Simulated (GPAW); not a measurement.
# Screening of a field by 1T-VO2 monolayer, part 2 of 2

Wanted: the out-of-plane polarisability of 1T-VO2 monolayer.

GPAW 26.7.0; GPAW, PAW setups; layer in a repeated cell with vacuum, relaxation of atoms and in-plane cell (the session's first sound run).

So far, dipole along the normal (e·Å): step 2 (relaxing the atoms) -3.8e-4; step 3 (the slab's potential) -2.0e-4; step 4 (field on) -0.0244; step 5 (In a field) -0.0122.

## Step 6: In a field

Level of this step: GPAW, PAW setups; slab in vacuum (GPAW).

File run.py:

```python
import json
import numpy as np
from ase import Atoms
from gpaw import GPAW, PW
from gpaw.external import ConstantElectricField

slab = Atoms(
    ['O', 'V', 'O'],
    positions=[
        [1.42682, 0.82377, 9.00000],
        [0.00000, -0.00000, 10.02344],
        [-0.00000, 1.64755, 11.04687]],
    cell=[[2.85364, -0.0, 0.0], [-1.42682, 2.47132, 0.0], [0.0, 0.0, 20.0469]],
    pbc=[True, True, False],
    magmoms=[0.0, 1.0, 0.0])

slab.calc = GPAW(mode=PW(500), xc='PBE', kpts={'size': (12, 12, 1), 'gamma': True},
                 occupations={'name': 'fermi-dirac', 'width': 0.05}, nbands='160%',
                 convergence={'density': 1e-05}, maxiter=200,
                 poissonsolver={'dipolelayer': 'xy'},
                 external=ConstantElectricField(-0.05, [0, 0, 1]),
                 symmetry={'tolerance': 1e-3}, txt='slab.txt')
result = {}
energy = slab.get_potential_energy()
fermi = slab.calc.get_fermi_level()
v = slab.calc.get_electrostatic_potential().mean((0, 1)) - fermi
n = slab.calc.get_pseudo_density().mean((0, 1))
L = slab.cell[2, 2]
z = np.arange(len(v)) * L / len(v)
low, high = slab.positions[:, 2].min(), slab.positions[:, 2].max()
below, above = np.interp([low - 6.8, high + 6.8], z, v)
slopes = [np.interp(x, z, np.gradient(v, z)) for x in (low - 6.8, high + 6.8)]
eps = np.array([[slab.calc.get_eigenvalues(k, s) for k in range(len(slab.calc.get_ibz_k_points()))]
                for s in range(slab.calc.get_number_of_spins())]) - fermi
top, bottom = eps[eps < 0].max(), eps[eps > 0].min()
dipole = slab.get_dipole_moment()[2]
print(f'energy {energy:.4f} eV, Fermi level {fermi:.4f} eV, dipole {dipole:.5f} e A')
print(f'potential 6.8 A off the faces, from the Fermi level: lower {below:.4f} eV, upper {above:.4f} eV')
print(f'slope of the potential there: lower {slopes[0]:.5f}, upper {slopes[1]:.5f} eV/A')
print(f'nearest levels on the mesh: {top:.4f} and {bottom:.4f} eV')
print('magnetic moment', round(slab.get_magnetic_moment(), 3))
result.update(energy=energy, fermi=fermi, dipole=dipole, below=below, above=above, slopes=slopes, edges=[top, bottom],
              z=z.tolist(), v=v.tolist(), n=n.tolist(), positions=slab.positions.tolist(),
              forces=slab.get_forces(apply_constraint=False).tolist(), moments=slab.get_magnetic_moments().tolist())
json.dump(result, open('result.json', 'w'))
```

The run is started by

```bash
$ OMP_NUM_THREADS=1 OPENBLAS_NUM_THREADS=1 python run.py
```

The log of the run:

```text
energy -24.5277 eV, Fermi level -3.8209 eV, dipole -0.00609 e A
potential 6.8 A off the faces, from the Fermi level: lower 6.5486 eV, upper 6.7049 eV
slope of the potential there: lower -0.00098, upper 0.00098 eV/A
nearest levels on the mesh: -0.0055 and 0.0112 eV
magnetic moment 1.0
```

Elapsed: 2.2 min, on 1 thread of INTEL XEON PLATINUM 8581C at 2.10GHz (Emerald Rapids), shared host; peak memory 0.43 GiB.

Electrostatic potential energy of an electron (without an applied field's), less the Fermi level, planar mean against z:

```csv
z (Å),"electrostatic potential energy of an electron (without an applied field's), less the Fermi level, planar mean (eV)"
0,6.63
1,6.55
2,6.55
3,6.55
4,6.55
5,6.55
6,6.54
7,6.53
8,5.86
9,-12.6
10,-19.8
11,-12.8
12,5.87
13,6.68
14,6.70
15,6.70
16,6.70
17,6.70
18,6.70
19,6.71
```

## Step 7: Field on

Changes to run.py since step 6:

```diff
@@ -20,3 +20,3 @@
                  poissonsolver={'dipolelayer': 'xy'},
-                 external=ConstantElectricField(-0.05, [0, 0, 1]),
+                 external=ConstantElectricField(0.05, [0, 0, 1]),
                  symmetry={'tolerance': 1e-3}, txt='slab.txt')
```

The log of the run:

```text
energy -24.5277 eV, Fermi level -3.8209 eV, dipole 0.00610 e A
potential 6.8 A off the faces, from the Fermi level: lower 6.7050 eV, upper 6.5485 eV
slope of the potential there: lower -0.00098, upper 0.00098 eV/A
nearest levels on the mesh: -0.0055 and 0.0112 eV
magnetic moment 1.0
```

The job ended after 2.1 min (1 thread; peak memory 0.43 GiB).

The electrostatic potential energy of an electron (without an applied field's), less the Fermi level, planar mean by z:

```csv
z (Å),"electrostatic potential energy of an electron (without an applied field's), less the Fermi level, planar mean (eV)"
0,6.63
1,6.71
2,6.71
3,6.70
4,6.70
5,6.70
6,6.70
7,6.68
8,6.01
9,-12.5
10,-19.8
11,-12.9
12,5.73
13,6.52
14,6.54
15,6.55
16,6.55
17,6.55
18,6.55
19,6.55
```

## Step 8: Field on

Changes to run.py since step 7:

```diff
@@ -20,3 +20,3 @@
                  poissonsolver={'dipolelayer': 'xy'},
-                 external=ConstantElectricField(0.05, [0, 0, 1]),
+                 external=ConstantElectricField(0.1, [0, 0, 1]),
                  symmetry={'tolerance': 1e-3}, txt='slab.txt')
```

The log of the run:

```text
energy -24.5282 eV, Fermi level -3.8210 eV, dipole 0.01220 e A
potential 6.8 A off the faces, from the Fermi level: lower 6.7834 eV, upper 6.4705 eV
slope of the potential there: lower -0.00098, upper 0.00098 eV/A
nearest levels on the mesh: -0.0055 and 0.0112 eV
magnetic moment 1.0
```

The job ended after 2.2 min (1 thread; peak memory 0.43 GiB).

The electrostatic potential energy of an electron (without an applied field's), less the Fermi level, planar mean by z:

z (Å), electrostatic potential energy of an electron (without an applied field's), less the Fermi level, planar mean (eV) and a bar from the least value:
```
      0.0        6.6 ##############################
      0.5        6.8 ##############################
      1.0        6.8 ##############################
      1.5        6.8 ##############################
      2.0        6.8 ##############################
      2.5        6.8 ##############################
      3.0        6.8 ##############################
      3.5        6.8 ##############################
      4.0        6.8 ##############################
      4.5        6.8 ##############################
      5.0        6.8 ##############################
      5.5        6.8 ##############################
      6.0        6.8 ##############################
      6.5        6.8 ##############################
      7.0        6.8 ##############################
      7.5        6.7 ##############################
      8.0        6.1 #############################
      8.5        2.1 #########################
      9.0      -12.5 ########
      9.5      -11.1 ##########
     10.0      -19.8 
     10.5      -11.8 #########
     11.0      -13.0 ########
     11.5        0.8 #######################
     12.0        5.7 #############################
     12.5        6.3 ##############################
     13.0        6.4 ##############################
     13.5        6.5 ##############################
     14.0        6.5 ##############################
     14.5        6.5 ##############################
     15.0        6.5 ##############################
     15.5        6.5 ##############################
     16.0        6.5 ##############################
     16.5        6.5 ##############################
     17.0        6.5 ##############################
     17.5        6.5 ##############################
     18.0        6.5 ##############################
     18.5        6.5 ##############################
     19.0        6.5 ##############################
     19.5        6.5 ##############################
```

The dipole is now 0.0122 e Å, against -2.0e-4 in the run without a field.

## Step 9: Field on

Changes to run.py since step 8:

```diff
@@ -20,3 +20,3 @@
                  poissonsolver={'dipolelayer': 'xy'},
-                 external=ConstantElectricField(0.1, [0, 0, 1]),
+                 external=ConstantElectricField(0.2, [0, 0, 1]),
                  symmetry={'tolerance': 1e-3}, txt='slab.txt')
```

The log of the run:

```text
energy -24.5300 eV, Fermi level -3.8216 eV, dipole 0.02439 e A
potential 6.8 A off the faces, from the Fermi level: lower 6.9406 eV, upper 6.3148 eV
slope of the potential there: lower -0.00098, upper 0.00097 eV/A
nearest levels on the mesh: -0.0055 and 0.0112 eV
magnetic moment 1.0
```

It took 2.2 min on 1 thread; peak memory 0.43 GiB.

Electrostatic potential energy of an electron (without an applied field's), less the Fermi level, planar mean against z:

| z (Å) | electrostatic potential energy of an electron (without an applied field's), less the Fermi level, planar mean (eV) |
| --- | --- |
| 0.0 | 6.63 |
| 0.5 | 6.94 |
| 1.0 | 6.94 |
| 1.5 | 6.94 |
| 2.0 | 6.94 |
| 2.5 | 6.94 |
| 3.0 | 6.94 |
| 3.5 | 6.94 |
| 4.0 | 6.94 |
| 4.5 | 6.94 |
| 5.0 | 6.94 |
| 5.5 | 6.94 |
| 6.0 | 6.94 |
| 6.5 | 6.93 |
| 7.0 | 6.92 |
| 7.5 | 6.82 |
| 8.0 | 6.23 |
| 8.5 | 2.18 |
| 9.0 | -12.4 |
| 9.5 | -11.0 |
| 10.0 | -19.8 |
| 10.5 | -11.9 |
| 11.0 | -13.1 |
| 11.5 | 0.672 |
| 12.0 | 5.51 |
| 12.5 | 6.19 |
| 13.0 | 6.29 |
| 13.5 | 6.31 |
| 14.0 | 6.31 |
| 14.5 | 6.31 |
| 15.0 | 6.31 |
| 15.5 | 6.31 |
| 16.0 | 6.31 |
| 16.5 | 6.31 |
| 17.0 | 6.31 |
| 17.5 | 6.31 |
| 18.0 | 6.31 |
| 18.5 | 6.32 |
| 19.0 | 6.32 |
| 19.5 | 6.32 |

The dipole is now 0.0244 e Å, against -2.0e-4 in the run without a field.

## Step 10: In a field

Changes to run.py since step 9:

```diff
@@ -20,3 +20,3 @@
                  poissonsolver={'dipolelayer': 'xy'},
-                 external=ConstantElectricField(0.2, [0, 0, 1]),
+                 external=ConstantElectricField(0.3, [0, 0, 1]),
                  symmetry={'tolerance': 1e-3}, txt='slab.txt')
```

The log of the run:

```text
energy -24.5331 eV, Fermi level -3.8226 eV, dipole 0.03658 e A
potential 6.8 A off the faces, from the Fermi level: lower 7.0983 eV, upper 6.1596 eV
slope of the potential there: lower -0.00098, upper 0.00097 eV/A
nearest levels on the mesh: -0.0055 and 0.0112 eV
magnetic moment 1.0
```

It took 2.3 min on 1 thread; peak memory 0.43 GiB.

The electrostatic potential energy of an electron (without an applied field's), less the Fermi level, planar mean by z:

| z (Å) | electrostatic potential energy of an electron (without an applied field's), less the Fermi level, planar mean (eV) |
| --- | --- |
| 0 | 6.63 |
| 1 | 7.10 |
| 2 | 7.10 |
| 3 | 7.10 |
| 4 | 7.10 |
| 5 | 7.10 |
| 6 | 7.09 |
| 7 | 7.07 |
| 8 | 6.38 |
| 9 | -12.3 |
| 10 | -19.7 |
| 11 | -13.2 |
| 12 | 5.36 |
| 13 | 6.14 |
| 14 | 6.16 |
| 15 | 6.16 |
| 16 | 6.16 |
| 17 | 6.16 |
| 18 | 6.16 |
| 19 | 6.16 |

The dipole is now 0.0366 e Å, against -2.0e-4 in the run without a field.

## Step 11: The series

The members are put on one axis.

This step: induced dipole against applied field (GPAW 26.7.0).

Table of dipole along the normal by field:

```
field (V/Å)  dipole along the normal (e·Å)
     -0.200                        -0.0244
     -0.100                        -0.0122
     -0.050                       -0.00609
      0.000                        -2.0e-4
      0.050                        0.00610
      0.100                         0.0122
      0.200                         0.0244
      0.300                         0.0366
```

## Step 12: Summary of results

```json
{
 "work function, upper and lower face": "6.629 and 6.624 eV",
 "dipole along the normal": "-2.0e-4 e Å",
 "induced dipole per field": "0.122 e Å per V/Å",
 "out-of-plane polarisability per area, α/(ε0 A)": "3.13 Å"
}
```

**Reading.** The field induces 0.122 e Å per V/Å, a polarisable thickness α/(ε0 A) of 3.13 Å beside 2.05 Å between the outermost nuclei. A perfect conductor would give the distance between its two image planes; a dielectric of thickness t gives t(1 - 1/ε). The induced dipole is linear in the field over this range. The starting lattice was a guess from atomic radii; the relaxation moved it by -4 %. The small printed dipole stands for a step of 5.2 meV from the lower to the upper face, and the probes find 5.6 meV; values this small are near the numerical noise of both. One magnetic start was tried; another order may lie lower. The layer's cell and atoms come from the relaxation; spin-orbit coupling and temperature are left out.

[Logs are printed without paths, hosts, clocks, repeated set-up lines and the standing remarks that a program may print on its own settings, such as how far it seeks lower states.]

[Hosts, paths, dates, database ids (printed as entryN), source tags and the programs' standing remarks are cut or masked in the printed files.]
